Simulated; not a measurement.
# The stack of F-CC-F chair under H-CC-H chair, upper layer turned by 180° under a gate, part 2 of 4

Wanted: Fermi level and gate voltage of the stack of F-CC-F chair under H-CC-H chair, upper layer turned by 180° as it is charged.

Plane-wave DFT, LDA, built-in PAW.

So far. Step 2 (Relaxing the slab): The lattice constant a goes from 2.508 to 2.530 Å.

### 3. Gated layer, added electrons 0

The slab is cut off from its images along the normal. A charged sheet stands for each gate, the layer takes the opposite charge, and a barrier ahead of the sheet keeps electrons from leaking to it. The uncharged case sets the zero; a dense mesh is needed because few carriers fill a small part of the zone.

The cell differs from the one that the last finished run ended in (c 40.427 → 46.375 Å).

Input file input.yaml:

```yaml
crystal:
  lattice:
    - [2.5303567268, 0.0, 0.0]
    - [-1.2651783634, 2.1913532061, 0.0]
    - [0.0, 0.0, 46.375453266]
  atoms:
    - { symbol: F, position: [0.6666666667, 0.3333333333, 0.4129339694] }
    - { symbol: C, position: [0.6666666667, 0.3333333333, 0.4421055963] }
    - { symbol: C, position: [0.3333333333, 0.6666666667, 0.452748648] }
    - { symbol: F, position: [0.3333333333, 0.6666666667, 0.4819579309] }
    - { symbol: H, position: [0.6666666667, 0.3333333333, 0.529336564] }
    - { symbol: C, position: [0.6666666667, 0.3333333333, 0.5533800778] }
    - { symbol: C, position: [0.0, 0.0, 0.5630177655] }
    - { symbol: H, position: [0.0, 0.0, 0.5870660306] }
  periodic: [true, true, false]
  symmetry: { detect: true }
kpoints:
  mp_grid: { grid: [48, 48, 1] }
  band_path:
    path: [[0, 0, 0], [0.5, 0, 0], [0.33333333, 0.33333333, 0], [0, 0, 0]]
    npoints: 16
hamiltonian:
  xc: lda
scf:
  occupations: { method: fermi_dirac, width: 0.05 }
  convergence: { dr2_threshold: 1.0e-10 }
output:
  forces: true
  eigenvalues: true
  dos: { projected: true, e_range: [-3, 3], de: 0.01 }
  write_potential: true
  write_density: true
  volumetric_format: npy
  elf: true
external_charges:
  - { charge: 0, barrier: 10, axis: 3, height: 29.725, sigma: 0.25 }
```

On the command line:

```sh
$ dft run input.yaml --threads 4 --pin off --max-ram 6144MiB --backend cpu --events-out ev --progress --plain --runs-dir out
```

Numbers of over 12 decimals in the logs are rounded to 6 here.

The log of the run:

```text
[...]
Crystal: 8 atoms, lattice volume = 257.147 Å³
Basis set: ecut = 420 eV, 5093 PW (Γ)
Bands: 24, of which v1, the nominal top of the filled ones, is band 16 counted from 1 (15 counted from 0)
Symmetry: 6 space group operations
[...]
k-points: 217 of 2304 (time reversal used)
[...]
SCF iter   1: F=—  HF=-2589.216148 eV  |F-HF|=—  |Δ(HF+E_count)|=         —  Δρ=7.12e-3  dr2=2.26e-1  ethr=1.77e-3  ⟨swp⟩=13.4  Hψ=48343  notcnv=0  defer=200
[...]
SCF iter  11: F=-2589.120290 eV  HF=-2589.120290 eV  |F-HF|=9.14e-11  |Δ(HF+E_count)|=  7.50e-11  Δρ=2.43e-7  dr2=9.05e-11  ethr=1.00e-12  ⟨swp⟩=25.5  Hψ=61577  notcnv=0
SCF 1 converged in 11 iterations: F = -2589.120290 eV  dr2 = 9.05e-11
[...]
NSCF: frozen V_eff on 49 k-points
[...]
SCF converged after 11 iterations
Free energy (F): -2589.120290 eV
[...]
Internal energy: -2589.120037 eV  (E = F + TS)
E sigma→0 (E₀):  -2589.120163 eV
Entropy (-TS):   -0.000253 eV (-0.032 meV/atom)
Fermi energy:    -4.862355 eV
[...]
--- Forces (eV/Å), atoms and charges each counted from 1 ---
  atom   1  F     -0.00000000    -0.00000000     0.00289513
  atom   2  C      0.00000000     0.00000000    -0.00187800
  atom   3  C      0.00000000    -0.00000000     0.00093481
  atom   4  F      0.00000000     0.00000000     0.00222582
  atom   5  H      0.00000000     0.00000000     0.00009073
  atom   6  C     -0.00000000    -0.00000000    -0.00429203
  atom   7  C      0.00000000     0.00000000     0.00785388
  atom   8  H      0.00000000    -0.00000000    -0.01061448
  external charge   1     0.00000000     0.00000000     0.00736978
  max |Σ_I F_I| component, the external charges' with the atoms': 4.59e-3 eV/Å
--- Band table (eV; the first three rows and the last of 217) ---
  k-point 0: bands = [... 12 lower, -7.8129, -7.6353, -5.0094, -5.0094, -4.7454, -0.5614, -0.2112, -0.1982, ... 4 higher]
  k-point 1: bands = [... 12 lower, -7.8253, -7.6299, -5.0601, -5.0312, -4.7176, -0.5501, -0.2075, -0.1816, ... 4 higher]
  k-point 2: bands = [... 12 lower, -7.8618, -7.6141, -5.2092, -5.0951, -4.6377, -0.5164, -0.1929, -0.1354, ... 4 higher]
  k-point 216: bands = [... 12 lower, -11.7914, -11.1831, -8.8538, -8.8532, 1.2088, 1.3277, 2.9363, 2.9830, ... 4 higher]
```

Run time: 50 s. Hardware: 4 threads of Arm Neoverse V2, shared host; peak memory 1.3 GiB; 3.3 min of CPU time.

The column dr2 measures how far the density is from self-consistency, as an energy; F and HF (Harris–Foulkes) agree once it is small.

This step gave:

* energy at zero smearing: -2589.1202 eV
* gap along the path: 0.2641 eV
* smallest direct gap along the path: 0.2641 eV
* gap, the smaller of path and mesh: 0.2641 eV
* potential beyond the upper barrier and gate, less the barrier, from the Fermi level: 4.876 eV

Running mean over a fixed 2.8 Å (it still follows the layers) of the planar mean; beyond a gate it holds the 10 eV model barrier. The electron's electrostatic potential energy less the Fermi level by z:

```tsv
z (Å)	electron's electrostatic potential energy less the Fermi level (eV)
4	4.85
5	4.85
6	4.85
7	4.85
8	4.85
9	4.85
10	4.85
11	4.85
12	4.85
13	4.85
14	4.85
15	4.85
16	4.85
17	4.76
18	1.66
19	-3.15
20	-11.9
21	-12.2
22	-8.06
23	-0.674
24	1.29
25	-5.31
26	-6.75
27	-3.84
28	3.18
29	7.06
30	10.9
31	14.3
32	14.9
33	14.9
34	14.9
35	14.9
36	14.9
37	14.9
38	14.9
39	14.9
40	14.9
41	14.9
42	14.9
```

The density of states has structure finer than the step of the table below, so its rows give means over 0.1 eV, whole bins alone (the curve runs from -3 to 2.11 eV). Peaks (eV: height): -2.61: 2.87, -2.41: 3.11, -2.14: 2.76.

Table of density of states by energy, zero at the Fermi level of the run, which the smearing sets inside the gap; means over each step:

```tsv
energy (eV)	density of states (states/eV a cell)
-2.9	1.51
-2.8	1.61
-2.7	2.19
-2.6	2.47
-2.5	1.96
-2.4	2.63
-2.3	2.16
-2.2	2.24
-2.1	1.36
-2.0	0.552
-1.9	0.415
-1.8	0.384
-1.7	0.347
-1.6	0.332
-1.5	0.315
-1.4	0.302
-1.3	0.293
-1.2	0.280
-1.1	0.273
-1.0	0.263
-0.9	0.256
-0.8	0.246
-0.7	0.243
-0.6	0.232
-0.5	0.229
-0.4	0.222
-0.3	0.217
-0.2	0.196
-0.1	0.00844
0.0	0
0.1	0.0338
0.2	0.121
0.3	0.131
0.4	0.141
0.5	0.152
0.6	0.164
0.7	0.177
0.8	0.190
0.9	0.204
1.0	0.220
1.1	0.236
1.2	0.255
1.3	0.273
1.4	0.296
1.5	0.319
1.6	0.347
1.7	0.378
1.8	0.414
1.9	0.455
2.0	0.504
```

Projected DOS per atom over height of the atomic layer and energy from the Fermi level. Layers: F C C F H C2 H from below.

Ten even steps from '0' (0.000 states/eV) to '9' (0.695 states/eV), each cell a mean:
```
1221000
0110000
0110000
0110000
0100000
0000000
0000000
0000000
0000000
0000000
0000010
0000010
0000010
0000010
0000020
0000020
0000020
0000030
0000585
0000696
0000596
0000282
```
Columns: height of the atomic layer (Å) from 19.1 to 27.2 (not evenly spaced); rows upwards: energy from the Fermi level (eV) from -2.98 to 2.07.

The electronic bands at the labelled points (eV, zero at the Fermi level of the run, which the smearing sets inside the gap):

```tsv
point	band 13	band 14	band 15	band 16	band 17	band 18	band 19	band 20
Γ	-2.95	-2.77	-0.15	-0.15	0.12	4.30	4.65	4.66
halfway	-4.87	-3.94	-2.30	-2.05	1.79	5.18	5.83	6.35
M	-5.68	-4.51	-3.33	-3.13	2.49	5.99	6.30	7.42
halfway	-5.80	-5.35	-4.75	-3.24	4.45	6.22	7.23	7.79
K	-6.93	-6.32	-3.99	-3.99	6.07	6.19	7.80	7.85
halfway	-5.16	-4.62	-3.61	-2.15	2.65	6.11	6.27	6.79
Γ	-2.95	-2.77	-0.15	-0.15	0.12	4.30	4.65	4.66
```

Valence density in the ca plane at fractional y = 0.333, with atoms of F and C and H within 0.2 Å of it. It is the smooth field of the valence electrons, not physical close to the nuclei.

Values in units of 1e0 e/Å³, 5 rows by 16 columns, each cell a mean:
```
0.0 0.0 0.0 2.4 1.6 1.2 0.2 0.1 0.1 0.7 1.3 0.3 0.0 0.0 0.0 0.0
0.0 0.0 0.1 6.1 3.5 1.4 0.2 0.1 0.2 1.5 1.7 0.3 0.0 0.0 0.0 0.0
0.0 0.0 0.0 2.2 1.5 1.2 0.2 0.1 0.1 0.6 1.3 0.3 0.0 0.0 0.0 0.0
0.0 0.0 0.0 0.2 0.3 0.7 0.5 0.4 0.0 0.2 0.7 0.3 0.1 0.0 0.0 0.0
0.0 0.0 0.0 0.2 0.3 0.7 0.5 0.4 0.0 0.2 0.7 0.3 0.1 0.0 0.0 0.0
```
Columns run along c (16.0 Å, from fractional 0.33 to 0.68 of the cell), rows up along a (2.5 Å). Atoms in or near the plane, at fractional coordinates: F at (0.41, 0.67), C at (0.44, 0.67), H at (0.53, 0.67), C at (0.55, 0.67).

ELF in the ca plane at fractional y = 0.333, with atoms of F and C and H within 0.2 Å of it. It is the smooth field of the valence electrons, not physical close to the nuclei.

Ten even steps from '0' (0.00 × 1e-1) to '9' (9.95 × 1e-1), each cell a mean:
```
00000001578645774112200388767752111000000000
00000002687663353000000699963552000000000000
00000002675572033000000799950341000000000000
00000002687754564001000599964652000000000000
00000001477635784124310277657752221000000000
00000000123113674247630011136654564200000000
00000000000002563257730000025545676300000000
00000000144213774246620023246754554200000000
```
Columns run along c (16.0 Å, from fractional 0.33 to 0.68 of the cell), rows up along a (2.5 Å). Atoms in or near the plane, at fractional coordinates: F at (0.41, 0.67), C at (0.44, 0.67), H at (0.53, 0.67), C at (0.55, 0.67).

Electrostatic potential energy in the ca plane at fractional y = 0.333, with atoms of F and C and H within 0.2 Å of it. With pseudopotentials it is smooth inside the atoms' cores, unlike the true potential.

Ten even steps from '0' (-56 eV) to '9' (10 eV), each cell a mean:
```
88888888864564356778888877753578888888899999
88888888730131026778888864520168888888899999
88888888610020016778888851410058888888899999
88888888731241026778888875630268888888899999
88888888875665456777888887765678888888899999
88888888888777666777788888877677888888899999
88888888888777656776788888877667888888899999
88888888888776666777888888877677888888899999
```
Columns run along c (16.0 Å, from fractional 0.33 to 0.68 of the cell; values clipped at the 3rd and 97th percentile), rows up along a (2.5 Å). Atoms in or near the plane, at fractional coordinates: F at (0.41, 0.67), C at (0.44, 0.67), H at (0.53, 0.67), C at (0.55, 0.67).

The gap, the smaller of path and mesh, is 0.264 eV.

### 4. Gated layer, added electrons 1×10¹³ per cm²

Changes to input.yaml since step 3:

```diff
@@ -16,7 +16,5 @@
   symmetry: { detect: true }
+total_charge: -0.005545
 kpoints:
   mp_grid: { grid: [48, 48, 1] }
-  band_path:
-    path: [[0, 0, 0], [0.5, 0, 0], [0.33333333, 0.33333333, 0], [0, 0, 0]]
-    npoints: 16
 hamiltonian:
@@ -29,3 +27,2 @@
   eigenvalues: true
-  dos: { projected: true, e_range: [-3, 3], de: 0.01 }
   write_potential: true
@@ -33,4 +30,4 @@
   volumetric_format: npy
-  elf: true
 external_charges:
   - { charge: 0, barrier: 10, axis: 3, height: 29.725, sigma: 0.25 }
+  - { charge: 0.005545, axis: 3, height: 31.225, sigma: 0.5 }
```

The log of the run:

```text
[...]
Crystal: 8 atoms, lattice volume = 257.147 Å³
Basis set: ecut = 420 eV, 5093 PW (Γ)
Bands: 25, of which v1, the nominal top of the filled ones, is band 16 counted from 1 (15 counted from 0)
Symmetry: 6 space group operations
[...]
k-points: 217 of 2304 (time reversal used)
[...]
SCF iter   1: F=—  HF=-2591.974804 eV  |F-HF|=—  |Δ(HF+E_count)|=         —  Δρ=6.26e-2  dr2=7.72e0  ethr=3.10e-3  ⟨swp⟩=13.0  Hψ=49546  notcnv=0  defer=62
[...]
SCF iter  17: F=-2589.144541 eV  HF=-2589.144541 eV  |F-HF|=8.73e-11  |Δ(HF+E_count)|=  2.00e-11  Δρ=9.57e-8  dr2=2.20e-11  ethr=1.00e-12  ⟨swp⟩=28.1  Hψ=58727  notcnv=0
SCF 1 converged in 17 iterations: F = -2589.144541 eV  dr2 = 2.20e-11
[...]
SCF converged after 17 iterations
Free energy (F): -2589.144541 eV
[...]
Internal energy: -2589.143954 eV  (E = F + TS)
E sigma→0 (E₀):  -2589.144247 eV
Entropy (-TS):   -0.000588 eV (-0.073 meV/atom)
Fermi energy:    -4.283086 eV
[...]
--- Forces (eV/Å), atoms and charges each counted from 1 ---
  atom   1  F     -0.00000000    -0.00000000    -0.00496678
  atom   2  C      0.00000000     0.00000000     0.02531516
  atom   3  C      0.00000000    -0.00000000    -0.06938787
  atom   4  F     -0.00000000     0.00000000     0.05518740
  atom   5  H      0.00000000     0.00000000     0.01191169
  atom   6  C      0.00000000    -0.00000000    -0.01295673
  atom   7  C      0.00000000     0.00000000    -0.01416451
  atom   8  H      0.00000000    -0.00000000     0.00606532
  external charge   1     0.00000000     0.00000000     0.00808431
  external charge   2     0.00000000     0.00000000    -0.00050088
  max |Σ_I F_I| component, the external charges' with the atoms': 4.59e-3 eV/Å
--- Band table (eV; the first three rows and the last of 217) ---
  k-point 0: bands = [... 12 lower, -7.3653, -7.3653, -4.8149, -4.8149, -4.3054, -0.4492, 0.2440, 0.2539, ... 5 higher]
  k-point 1: bands = [... 12 lower, -7.3984, -7.3778, -4.8656, -4.8366, -4.2777, -0.4374, 0.2439, 0.2734, ... 5 higher]
  k-point 2: bands = [... 12 lower, -7.4209, -7.4144, -5.0147, -4.9006, -4.1977, -0.4022, 0.2549, 0.3208, ... 5 higher]
  k-point 216: bands = [... 12 lower, -11.3339, -10.7427, -8.6785, -8.6418, 1.6356, 1.7833, 3.1793, 3.3815, ... 5 higher]
```

It took 57 s on 4 threads; peak memory 1.3 GiB.

Numbers from this step:

- energy at zero smearing: -2589.1442 eV
- potential beyond the upper barrier and gate, less the barrier, from the Fermi level: 3.829 eV

Force by atom:

```tsv
atom	x (eV/Å)	y (eV/Å)	z (eV/Å)	size
F1	0.0000	0.0000	-0.0050	0.0050
C2	0.0000	0.0000	0.0253	0.0253
C3	0.0000	0.0000	-0.0694	0.0694
F4	0.0000	0.0000	0.0552	0.0552
H5	0.0000	0.0000	0.0119	0.0119
C6	0.0000	0.0000	-0.0130	0.0130
C7	0.0000	0.0000	-0.0142	0.0142
H8	0.0000	0.0000	0.0061	0.0061
```

Against the uncharged case this takes +1.05 V.

### 5. Gated layer, added electrons -1×10¹³ per cm²

Changes to input.yaml since step 4:

```diff
@@ -16,3 +16,3 @@
   symmetry: { detect: true }
-total_charge: -0.005545
+total_charge: 0.005545
 kpoints:
@@ -32,2 +32,2 @@
   - { charge: 0, barrier: 10, axis: 3, height: 29.725, sigma: 0.25 }
-  - { charge: 0.005545, axis: 3, height: 31.225, sigma: 0.5 }
+  - { charge: -0.005545, axis: 3, height: 31.225, sigma: 0.5 }
```

The log of the run:

```text
[...]
Crystal: 8 atoms, lattice volume = 257.147 Å³
Basis set: ecut = 420 eV, 5093 PW (Γ)
Bands: 24, of which v1, the nominal top of the filled ones, is band 16 counted from 1 (15 counted from 0)
Symmetry: 6 space group operations
[...]
k-points: 217 of 2304 (time reversal used)
[...]
--- Band table (eV; the first three rows and the last of 217) ---
  k-point 0: bands = [... 12 lower, -8.1565, -7.9380, -5.3409, -5.3409, -5.0875, -0.7866, -0.5482, -0.5422, ... 4 higher]
  k-point 1: bands = [... 12 lower, -8.1689, -7.9327, -5.3916, -5.3627, -5.0598, -0.7760, -0.5450, -0.5242, ... 4 higher]
  k-point 2: bands = [... 12 lower, -8.2054, -7.9171, -5.5407, -5.4266, -4.9799, -0.7448, -0.5287, -0.4767, ... 4 higher]
  k-point 216: bands = [... 12 lower, -12.1359, -11.5260, -9.1808, -9.1607, 0.8670, 0.9834, 2.5929, 2.6755, ... 4 higher]
[key lines of the parts left out:]
SCF converged after 19 iterations
Free energy (F): -2589.091060 eV
Fermi energy:    -5.323600 eV
```

The job ended after 58 s (4 threads; peak memory 1.3 GiB).

Against the uncharged case this takes -0.81 V.

### 6. Gated layer, added electrons 3×10¹³ per cm²

Changes to input.yaml since step 5:

```diff
@@ -16,3 +16,3 @@
   symmetry: { detect: true }
-total_charge: 0.005545
+total_charge: -0.016635
 kpoints:
@@ -32,2 +32,2 @@
   - { charge: 0, barrier: 10, axis: 3, height: 29.725, sigma: 0.25 }
-  - { charge: -0.005545, axis: 3, height: 31.225, sigma: 0.5 }
+  - { charge: 0.016635, axis: 3, height: 31.225, sigma: 0.5 }
```

The log of the run:

```text
[...]
Crystal: 8 atoms, lattice volume = 257.147 Å³
Basis set: ecut = 420 eV, 5093 PW (Γ)
Bands: 25, of which v1, the nominal top of the filled ones, is band 16 counted from 1 (15 counted from 0)
Symmetry: 6 space group operations
[...]
k-points: 217 of 2304 (time reversal used)
[...]
--- Band table (eV; the first three rows and the last of 217) ---
  k-point 0: bands = [... 12 lower, -6.4439, -6.4439, -4.4700, -4.4700, -3.4022, -0.3021, 1.1850, 1.1850, ... 5 higher]
  k-point 1: bands = [... 12 lower, -6.4779, -6.4565, -4.5207, -4.4917, -3.3744, -0.2905, 1.1801, 1.2162, ... 5 higher]
  k-point 2: bands = [... 12 lower, -6.5763, -6.4933, -4.6698, -4.5557, -3.2944, -0.2558, 1.1870, 1.2659, ... 5 higher]
  k-point 216: bands = [... 12 lower, -10.3901, -9.8364, -8.3701, -8.2569, 2.4953, 2.7221, 3.5458, 4.2947, ... 5 higher]
[key lines of the parts left out:]
SCF converged after 14 iterations
Free energy (F): -2589.177106 eV
Fermi energy:    -3.267718 eV
```

Elapsed: 54 s, on 4 threads; peak memory 1.3 GiB; 3.6 min of CPU time.

Against the uncharged case this takes +3.03 V.

### 7. Gated layer, added electrons -3×10¹³ per cm²

Changes to input.yaml since step 6:

```diff
@@ -16,3 +16,3 @@
   symmetry: { detect: true }
-total_charge: -0.016635
+total_charge: 0.016635
 kpoints:
@@ -32,2 +32,2 @@
   - { charge: 0, barrier: 10, axis: 3, height: 29.725, sigma: 0.25 }
-  - { charge: 0.016635, axis: 3, height: 31.225, sigma: 0.5 }
+  - { charge: -0.016635, axis: 3, height: 31.225, sigma: 0.5 }
```

The log of the run:

```text
[...]
Crystal: 8 atoms, lattice volume = 257.147 Å³
Basis set: ecut = 420 eV, 5093 PW (Γ)
Bands: 24, of which v1, the nominal top of the filled ones, is band 16 counted from 1 (15 counted from 0)
Symmetry: 6 space group operations
[...]
k-points: 217 of 2304 (time reversal used)
[...]
--- Band table (eV; the first three rows and the last of 217) ---
  k-point 0: bands = [... 12 lower, -8.8271, -8.5703, -6.0357, -6.0357, -5.7566, -1.3106, -1.2128, -1.2128, ... 4 higher]
  k-point 1: bands = [... 12 lower, -8.8395, -8.5651, -6.0863, -6.0574, -5.7289, -1.3040, -1.2015, -1.1805, ... 4 higher]
  k-point 2: bands = [... 12 lower, -8.8760, -8.5498, -6.2353, -6.1213, -5.6491, -1.2847, -1.1708, -1.1123, ... 4 higher]
  k-point 216: bands = [... 12 lower, -12.8065, -12.1966, -9.8637, -9.8044, 0.1964, 0.3128, 1.9224, 2.0327, ... 4 higher]
[key lines of the parts left out:]
SCF converged after 18 iterations
Free energy (F): -2589.021087 eV
Fermi energy:    -6.103311 eV
```

The job ended after 59 s (4 threads; peak memory 1.2 GiB; 3.9 min of CPU time).

Against the uncharged case this takes -2.26 V.

### 8. Gated layer, added electrons 10×10¹³ per cm²

Changes to input.yaml since step 7:

```diff
@@ -16,5 +16,8 @@
   symmetry: { detect: true }
-total_charge: 0.016635
+total_charge: -0.055449
 kpoints:
   mp_grid: { grid: [48, 48, 1] }
+  band_path:
+    path: [[0, 0, 0], [0.5, 0, 0], [0.33333333, 0.33333333, 0], [0, 0, 0]]
+    npoints: 16
 hamiltonian:
@@ -27,2 +30,3 @@
   eigenvalues: true
+  dos: { projected: true, e_range: [-3, 3], de: 0.01 }
   write_potential: true
@@ -30,4 +34,5 @@
   volumetric_format: npy
+  elf: true
 external_charges:
   - { charge: 0, barrier: 10, axis: 3, height: 29.725, sigma: 0.25 }
-  - { charge: -0.016635, axis: 3, height: 31.225, sigma: 0.5 }
+  - { charge: 0.055449, axis: 3, height: 31.225, sigma: 0.5 }
```

The log of the run:

```text
[...]
Crystal: 8 atoms, lattice volume = 257.147 Å³
Basis set: ecut = 420 eV, 5093 PW (Γ)
Bands: 25, of which v1, the nominal top of the filled ones, is band 16 counted from 1 (15 counted from 0)
Symmetry: 6 space group operations
[...]
k-points: 217 of 2304 (time reversal used)
[...]
--- Band table (eV; the first three rows and the last of 217) ---
  k-point 0: bands = [... 12 lower, -3.5843, -3.5843, -3.2191, -3.2191, -0.6578, 0.1049, 3.8291, 4.0680, ... 5 higher]
  k-point 1: bands = [... 12 lower, -3.6186, -3.5970, -3.2698, -3.2408, -0.6317, 0.1171, 3.8340, 4.0768, ... 5 higher]
  k-point 2: bands = [... 12 lower, -3.7182, -3.6342, -3.4188, -3.3047, -0.5568, 0.1536, 3.8474, 4.1019, ... 5 higher]
  k-point 216: bands = [... 12 lower, -7.4725, -7.2202, -7.0067, -6.8801, 4.5464, 5.4545, 5.6223, 6.5293, ... 5 higher]
[key lines of the parts left out:]
SCF converged after 14 iterations
Free energy (F): -2589.136191 eV
Fermi energy:    -0.270642 eV
```

Run time: 58 s. Hardware: 4 threads; peak memory 1.3 GiB; 3.8 min of CPU time.

Against the uncharged case this takes +9.00 V.

(Part 2 of 4 ends here.)

[Logs are printed without paths, hosts, clocks, repeated set-up lines and the standing remarks that a program may print on its own settings, such as how far it seeks lower states.]

[Hosts, paths, dates, database ids (printed as entryN), source tags and the programs' standing remarks are cut or masked in the printed files.]

[Maps of the electrostatic potential energy from the program leave out the sawtooth potential of an applied field or a dipole correction, so their vacuum need not be flat; planar profiles and work functions include it.]

[The density of states shown here was stored with 400 of the rows of the run's finer table, so its peaks can read low, often by over a quarter, or be missed, and its means over a window can be off by a tenth or more.]
